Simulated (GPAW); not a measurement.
# 1T-IrSe2 monolayer in an electric field

Wanted: the out-of-plane polarisability of 1T-IrSe2 monolayer.

Calculated with GPAW 26.7.0; GPAW, PAW setups; layer in a repeated cell with vacuum, relaxation of atoms and in-plane cell, in the first sound run; inputs show where later runs differ.

Most raw output is cut from this account.

## Step 1: Starting point

The cell holds 3 atoms: 2 Se and 1 Ir. Cell: a = 3.560 Å, b = 3.560 Å, c = 18.807 Å, α = 90.0°, β = 90.0°, γ = 120.0°. Vacuum lies along c.

## Step 2: Relaxing the atoms

The atoms are relaxed first, since the surface dipole, and with it the work function, follows the positions of the outer layers.

File run.py:

```python
import json
import numpy as np
from ase import Atoms
from ase.filters import FrechetCellFilter
from ase.optimize import BFGS
from gpaw import GPAW, PW

slab = Atoms(
    ['Se', 'Ir', 'Se'],
    positions=[
        [1.78010, 1.02774, 8.00000],
        [0.00000, 0.00000, 9.40360],
        [-0.00000, 2.05549, 10.80720]],
    cell=[[3.56021, 0.0, 0.0], [-1.7801, 3.08323, 0.0], [0.0, 0.0, 18.8072]],
    pbc=[True, True, True])

slab.calc = GPAW(mode=PW(600), xc='PBE', kpts={'size': (9, 9, 1), 'gamma': True},
                 occupations={'name': 'fermi-dirac', 'width': 0.05}, nbands='160%',
                 convergence={'density': 1e-05}, maxiter=200,
                 symmetry={'tolerance': 1e-3}, txt='slab.txt')
result = {}
# The in-plane cell is free; stress needs a cell that repeats along all three vectors
path = []
opt = BFGS(FrechetCellFilter(slab, mask=[1, 1, 0, 0, 0, 1]), maxstep=0.2)
opt.attach(lambda: path.append((slab.get_potential_energy(), slab.positions.tolist(), slab.get_forces().tolist())))
result['relaxed'] = bool(opt.run(fmax=0.02, steps=45))
result['path'] = path
result['cell'] = slab.cell.tolist()
print('in-plane lattice', slab.cell.cellpar().round(4)[[0, 1, 5]])
energy = slab.get_potential_energy()
fermi = slab.calc.get_fermi_level()
v = slab.calc.get_electrostatic_potential().mean((0, 1)) - fermi
n = slab.calc.get_pseudo_density().mean((0, 1))
L = slab.cell[2, 2]
z = np.arange(len(v)) * L / len(v)
low, high = slab.positions[:, 2].min(), slab.positions[:, 2].max()
below, above = np.interp([low - 5.8, high + 5.8], z, v)
slopes = [np.interp(x, z, np.gradient(v, z)) for x in (low - 5.8, high + 5.8)]
eps = np.array([[slab.calc.get_eigenvalues(k, s) for k in range(len(slab.calc.get_ibz_k_points()))]
                for s in range(slab.calc.get_number_of_spins())]) - fermi
top, bottom = eps[eps < 0].max(), eps[eps > 0].min()
dipole = slab.get_dipole_moment()[2]
print(f'energy {energy:.4f} eV, Fermi level {fermi:.4f} eV, dipole {dipole:.5f} e A')
print(f'potential 5.8 A off the faces, from the Fermi level: lower {below:.4f} eV, upper {above:.4f} eV')
print(f'slope of the potential there: lower {slopes[0]:.5f}, upper {slopes[1]:.5f} eV/A')
print(f'nearest levels on the mesh: {top:.4f} and {bottom:.4f} eV')
print('magnetic moment', round(slab.get_magnetic_moment(), 3))
result.update(energy=energy, fermi=fermi, dipole=dipole, below=below, above=above, slopes=slopes, edges=[top, bottom],
              z=z.tolist(), v=v.tolist(), n=n.tolist(), positions=slab.positions.tolist(),
              forces=slab.get_forces(apply_constraint=False).tolist(), moments=slab.get_magnetic_moments().tolist())
json.dump(result, open('result.json', 'w'))
```

Command:

```sh
$ OMP_NUM_THREADS=1 OPENBLAS_NUM_THREADS=1 python run.py
```

The job ended after 6.5 min (1 thread of Intel Xeon Platinum 8259CL at 2.50GHz (Skylake/Cascade Lake), shared host; peak memory 0.33 GiB).

Numbers from this step:

```
dipole along the normal                    : 1.71e-4 e·Å
levels nearest the Fermi level on the mesh : -0.05553, 0.02378 eV from the Fermi level
```

The electrostatic potential energy of an electron (without an applied field's), less the Fermi level, planar mean by z:

```csv
z (Å),"electrostatic potential energy of an electron (without an applied field's), less the Fermi level, planar mean (eV)"
0.0,5.37
0.5,5.37
1.0,5.37
1.5,5.37
2.0,5.37
2.5,5.37
3.0,5.37
3.5,5.37
4.0,5.37
4.5,5.37
5.0,5.37
5.5,5.35
6.0,5.28
6.5,4.99
7.0,3.71
7.5,-1.61
8.0,-14.5
8.5,-9.74
9.0,-10.5
9.5,-14.9
10.0,-8.13
10.5,-13.5
11.0,-9.49
11.5,1.31
12.0,4.43
12.5,5.16
13.0,5.32
13.5,5.36
14.0,5.37
14.5,5.37
15.0,5.37
15.5,5.37
16.0,5.37
16.5,5.37
17.0,5.37
17.5,5.37
18.0,5.37
18.5,5.37
```

The pseudo valence density, planar mean oscillates, so the rows of the table below give means over windows of 1 Å about each position, cut where the curve ends. Its maxima inside the range that stand out by 2 % of the span (Å: e/Å³): 7.7: 0.308, 9.4: 1.32, 11.1: 0.308. Its minima: 8.0: 0.211, 10.8: 0.211.

The pseudo valence density, planar mean by z; means over each step:

z (Å), pseudo valence density, planar mean (e/Å³) and a bar:
```
        4       0.00 
        5       0.00 
        6       0.01 
        7       0.10 ####
        8       0.30 ###########
        9       0.85 ##############################
       10       0.69 ########################
       11       0.26 #########
       12       0.06 ##
       13       0.00 
       14       0.00 
       15       0.00
```

The relaxation lowered the energy of the cell by 0.102 eV (energies extrapolated to zero smearing; the optimiser's log prints free energies). The largest force left on a free atom is 0.0073 eV/Å.

## Step 3: Plane waves, PBE

With the geometry fixed, the planar mean of the potential gives the vacuum level on each side.

This step: GPAW, PAW setups; slab in vacuum (GPAW 26.7.0).

The cell differs from the one that the last finished run ended in (c 18.807 → 18.599 Å).

run.py, as its differences from that of step 2:

```diff
@@ -3,4 +3,2 @@
 from ase import Atoms
-from ase.filters import FrechetCellFilter
-from ase.optimize import BFGS
 from gpaw import GPAW, PW
@@ -10,21 +8,14 @@
     positions=[
-        [1.78010, 1.02774, 8.00000],
-        [0.00000, 0.00000, 9.40360],
-        [-0.00000, 2.05549, 10.80720]],
-    cell=[[3.56021, 0.0, 0.0], [-1.7801, 3.08323, 0.0], [0.0, 0.0, 18.8072]],
-    pbc=[True, True, True])
+        [1.85591, 1.07151, 8.00000],
+        [0.00000, 0.00000, 9.29964],
+        [-0.00000, 2.14303, 10.59927]],
+    cell=[[3.71183, -0.0, 0.0], [-1.85591, 3.21454, 0.0], [0.0, 0.0, 18.5993]],
+    pbc=[True, True, False])
 
-slab.calc = GPAW(mode=PW(600), xc='PBE', kpts={'size': (9, 9, 1), 'gamma': True},
+slab.calc = GPAW(mode=PW(400), xc='PBE', kpts={'size': (9, 9, 1), 'gamma': True},
                  occupations={'name': 'fermi-dirac', 'width': 0.05}, nbands='160%',
                  convergence={'density': 1e-05}, maxiter=200,
+                 poissonsolver={'dipolelayer': 'xy'},
                  symmetry={'tolerance': 1e-3}, txt='slab.txt')
 result = {}
-# The in-plane cell is free; stress needs a cell that repeats along all three vectors
-path = []
-opt = BFGS(FrechetCellFilter(slab, mask=[1, 1, 0, 0, 0, 1]), maxstep=0.2)
-opt.attach(lambda: path.append((slab.get_potential_energy(), slab.positions.tolist(), slab.get_forces().tolist())))
-result['relaxed'] = bool(opt.run(fmax=0.02, steps=45))
-result['path'] = path
-result['cell'] = slab.cell.tolist()
-print('in-plane lattice', slab.cell.cellpar().round(4)[[0, 1, 5]])
 energy = slab.get_potential_energy()
```

It took 44 s on 1 thread; peak memory 0.2 GiB.

This step gave:

```
dipole along the normal                    : -1.37e-4 e·Å
levels nearest the Fermi level on the mesh : -0.05553, 0.02382 eV from the Fermi level
upper work function                        : 5.377 eV
lower work function                        : 5.372 eV
```

Electrostatic potential energy of an electron (without an applied field's), less the Fermi level, planar mean against z:

z (Å), electrostatic potential energy of an electron (without an applied field's), less the Fermi level, planar mean (eV) and a bar from the least value:
```
        0        5.4 ##############################
        1        5.4 ##############################
        2        5.4 ##############################
        3        5.4 ##############################
        4        5.4 ##############################
        5        5.4 ##############################
        6        5.3 ##############################
        7        3.1 ###########################
        8      -15.5 
        9      -12.2 #####
       10       -7.9 ###########
       11       -6.5 #############
       12        4.7 #############################
       13        5.3 ##############################
       14        5.4 ##############################
       15        5.4 ##############################
       16        5.4 ##############################
       17        5.4 ##############################
       18        5.4 ##############################
```

The pseudo valence density, planar mean by z:

| z (Å) | pseudo valence density, planar mean (e/Å³) |
| --- | --- |
| 0.00 | -1.5e-6 |
| 0.62 | 1.3e-6 |
| 1.24 | 0 |
| 1.86 | 0 |
| 2.48 | 1.6e-6 |
| 3.10 | 0 |
| 3.72 | 1.1e-5 |
| 4.34 | 4.7e-5 |
| 5.17 | 4.9e-4 |
| 5.79 | 0.00296 |
| 6.41 | 0.0188 |
| 7.03 | 0.112 |
| 7.65 | 0.313 |
| 8.27 | 0.396 |
| 8.89 | 0.758 |
| 9.51 | 1.11 |
| 10.13 | 0.500 |
| 10.75 | 0.234 |
| 11.37 | 0.186 |
| 11.99 | 0.0348 |
| 12.61 | 0.00547 |
| 13.23 | 8.9e-4 |
| 14.05 | 8.6e-5 |
| 14.67 | 1.3e-5 |
| 15.29 | 4.9e-6 |
| 15.91 | 0 |
| 16.53 | 0 |
| 17.15 | 0 |
| 17.77 | 0 |
| 18.39 | 1.6e-6 |

The potential is flat to 3.6e-5 eV/Å where it is read, so the vacuum is wide enough.

## Step 4: Field on

A uniform field along the normal polarises the slab; the atoms stay fixed, so this is the electronic response alone.

run.py, as its differences from that of step 3:

```diff
@@ -4,2 +4,3 @@
 from gpaw import GPAW, PW
+from gpaw.external import ConstantElectricField
 
@@ -18,2 +19,3 @@
                  poissonsolver={'dipolelayer': 'xy'},
+                 external=ConstantElectricField(-0.2, [0, 0, 1]),
                  symmetry={'tolerance': 1e-3}, txt='slab.txt')
```

Wall time 2.6 min (1 thread); peak memory 0.27 GiB.

Numbers from this step:

```yaml
dipole_along_the_normal: -0.06564 e·Å
levels_nearest_the_fermi_level_on_the_mesh: -0.05546, 0.02350 eV from the Fermi level
potential_below_the_slab_the_applied_field_s_own_ramp_left_out: 4.880 eV from the Fermi level
potential_above_the_slab_the_applied_field_s_own_ramp_left_out: 5.876 eV from the Fermi level
```

Table of electrostatic potential energy of an electron (without an applied field's), less the Fermi level, planar mean by z:

```
z (Å)  electrostatic potential energy of an electron (without an applied field's), less the Fermi level, planar mean (eV)
  0.0                                                                                                                5.38
  0.5                                                                                                                4.88
  1.0                                                                                                                4.88
  1.5                                                                                                                4.88
  2.0                                                                                                                4.88
  2.5                                                                                                                4.88
  3.0                                                                                                                4.88
  3.5                                                                                                                4.88
  4.0                                                                                                                4.88
  4.5                                                                                                                4.88
  5.0                                                                                                                4.87
  5.5                                                                                                                4.86
  6.0                                                                                                                4.77
  6.5                                                                                                                4.40
  7.0                                                                                                                2.69
  7.5                                                                                                               -4.22
  8.0                                                                                                               -15.7
  8.5                                                                                                               -8.56
  9.0                                                                                                               -12.3
  9.5                                                                                                               -13.7
 10.0                                                                                                               -7.74
 10.5                                                                                                               -14.9
 11.0                                                                                                               -6.14
 11.5                                                                                                                2.75
 12.0                                                                                                                5.14
 12.5                                                                                                                5.70
 13.0                                                                                                                5.83
 13.5                                                                                                                5.86
 14.0                                                                                                                5.87
 14.5                                                                                                                5.87
 15.0                                                                                                                5.88
 15.5                                                                                                                5.88
 16.0                                                                                                                5.88
 16.5                                                                                                                5.88
 17.0                                                                                                                5.88
 17.5                                                                                                                5.88
 18.0                                                                                                                5.88
```

Force by atom:

```
atom  x (eV/Å)  y (eV/Å)  z (eV/Å)    size
 Se1    0.0000    0.0000    0.0368  0.0368
 Ir2    0.0000    0.0000   -0.0683  0.0683
 Se3    0.0000    0.0000    0.0317  0.0317
```

The dipole is now -0.0656 e Å, against -1.4e-4 in the run without a field.

## Step 5: In a field

run.py, as its differences from that of step 4:

```diff
@@ -19,3 +19,3 @@
                  poissonsolver={'dipolelayer': 'xy'},
-                 external=ConstantElectricField(-0.2, [0, 0, 1]),
+                 external=ConstantElectricField(-0.1, [0, 0, 1]),
                  symmetry={'tolerance': 1e-3}, txt='slab.txt')
```

Wall time 2.1 min (1 thread); peak memory 0.27 GiB.

This step gave:

* dipole along the normal: -0.03281 e·Å
* levels nearest the Fermi level on the mesh: -0.05548, 0.02372 eV from the Fermi level
* potential below the slab, the applied field's own ramp left out: 5.127 eV from the Fermi level
* potential above the slab, the applied field's own ramp left out: 5.624 eV from the Fermi level

Table of electrostatic potential energy of an electron (without an applied field's), less the Fermi level, planar mean by z:

z (Å), electrostatic potential energy of an electron (without an applied field's), less the Fermi level, planar mean (eV) and a bar from the least value:
```
        0        5.4 ##############################
        1        5.1 #############################
        2        5.1 #############################
        3        5.1 #############################
        4        5.1 #############################
        5        5.1 #############################
        6        5.0 #############################
        7        2.9 ##########################
        8      -15.6 
        9      -12.2 #####
       10       -7.8 ###########
       11       -6.3 #############
       12        4.9 #############################
       13        5.6 ##############################
       14        5.6 ##############################
       15        5.6 ##############################
       16        5.6 ##############################
       17        5.6 ##############################
       18        5.6 ##############################
```

The dipole is now -0.0328 e Å, against -1.4e-4 in the run without a field.

## Step 6: Field on

run.py, as its differences from that of step 5:

```diff
@@ -19,3 +19,3 @@
                  poissonsolver={'dipolelayer': 'xy'},
-                 external=ConstantElectricField(-0.1, [0, 0, 1]),
+                 external=ConstantElectricField(-0.05, [0, 0, 1]),
                  symmetry={'tolerance': 1e-3}, txt='slab.txt')
```

Wall time 2.9 min (1 thread); peak memory 0.27 GiB.

Electrostatic potential energy of an electron (without an applied field's), less the Fermi level, planar mean against z:

z (Å), electrostatic potential energy of an electron (without an applied field's), less the Fermi level, planar mean (eV) and a bar from the least value:
```
      0.0        5.4 ##############################
      0.5        5.3 ##############################
      1.0        5.3 ##############################
      1.5        5.3 ##############################
      2.0        5.3 ##############################
      2.5        5.3 ##############################
      3.0        5.3 ##############################
      3.5        5.3 ##############################
      4.0        5.3 ##############################
      4.5        5.2 ##############################
      5.0        5.2 ##############################
      5.5        5.2 ##############################
      6.0        5.1 #############################
      6.5        4.7 #############################
      7.0        3.0 ##########################
      7.5       -4.0 #################
      8.0      -15.6 
      8.5       -8.4 ##########
      9.0      -12.2 #####
      9.5      -13.8 ###
     10.0       -7.8 ###########
     10.5      -15.1 #
     11.0       -6.4 #############
     11.5        2.4 ##########################
     12.0        4.8 #############################
     12.5        5.3 ##############################
     13.0        5.5 ##############################
     13.5        5.5 ##############################
     14.0        5.5 ##############################
     14.5        5.5 ##############################
     15.0        5.5 ##############################
     15.5        5.5 ##############################
     16.0        5.5 ##############################
     16.5        5.5 ##############################
     17.0        5.5 ##############################
     17.5        5.5 ##############################
     18.0        5.5 ##############################
```

## Step 7: In a field

run.py, as its differences from that of step 6:

```diff
@@ -19,3 +19,3 @@
                  poissonsolver={'dipolelayer': 'xy'},
-                 external=ConstantElectricField(-0.05, [0, 0, 1]),
+                 external=ConstantElectricField(0.05, [0, 0, 1]),
                  symmetry={'tolerance': 1e-3}, txt='slab.txt')
```

The job ended after 2.7 min (1 thread; peak memory 0.27 GiB).

## Step 8: In a field

run.py, as its differences from that of step 7:

```diff
@@ -19,3 +19,3 @@
                  poissonsolver={'dipolelayer': 'xy'},
-                 external=ConstantElectricField(0.05, [0, 0, 1]),
+                 external=ConstantElectricField(0.1, [0, 0, 1]),
                  symmetry={'tolerance': 1e-3}, txt='slab.txt')
```

Wall time 2.5 min (1 thread); peak memory 0.27 GiB.

Table of electrostatic potential energy of an electron (without an applied field's), less the Fermi level, planar mean by z:

```csv
z (Å),"electrostatic potential energy of an electron (without an applied field's), less the Fermi level, planar mean (eV)"
0.0,5.38
0.5,5.62
1.0,5.62
1.5,5.62
2.0,5.62
2.5,5.62
3.0,5.62
3.5,5.62
4.0,5.62
4.5,5.62
5.0,5.62
5.5,5.59
6.0,5.50
6.5,5.09
7.0,3.32
7.5,-3.71
8.0,-15.4
8.5,-8.32
9.0,-12.2
9.5,-13.8
10.0,-7.94
10.5,-15.2
11.0,-6.63
11.5,2.14
12.0,4.45
12.5,4.97
13.0,5.09
13.5,5.12
14.0,5.12
14.5,5.13
15.0,5.13
15.5,5.13
16.0,5.13
16.5,5.13
17.0,5.13
17.5,5.13
18.0,5.13
```

The dipole is now 0.0328 e Å, against -1.4e-4 in the run without a field.

(Continued in part 2 of 2.)

[Logs are printed without paths, hosts, clocks, repeated set-up lines and the standing remarks that a program may print on its own settings, such as how far it seeks lower states.]

[Hosts, paths, dates, database ids (printed as entryN), source tags and the programs' standing remarks are cut or masked in the printed files.]
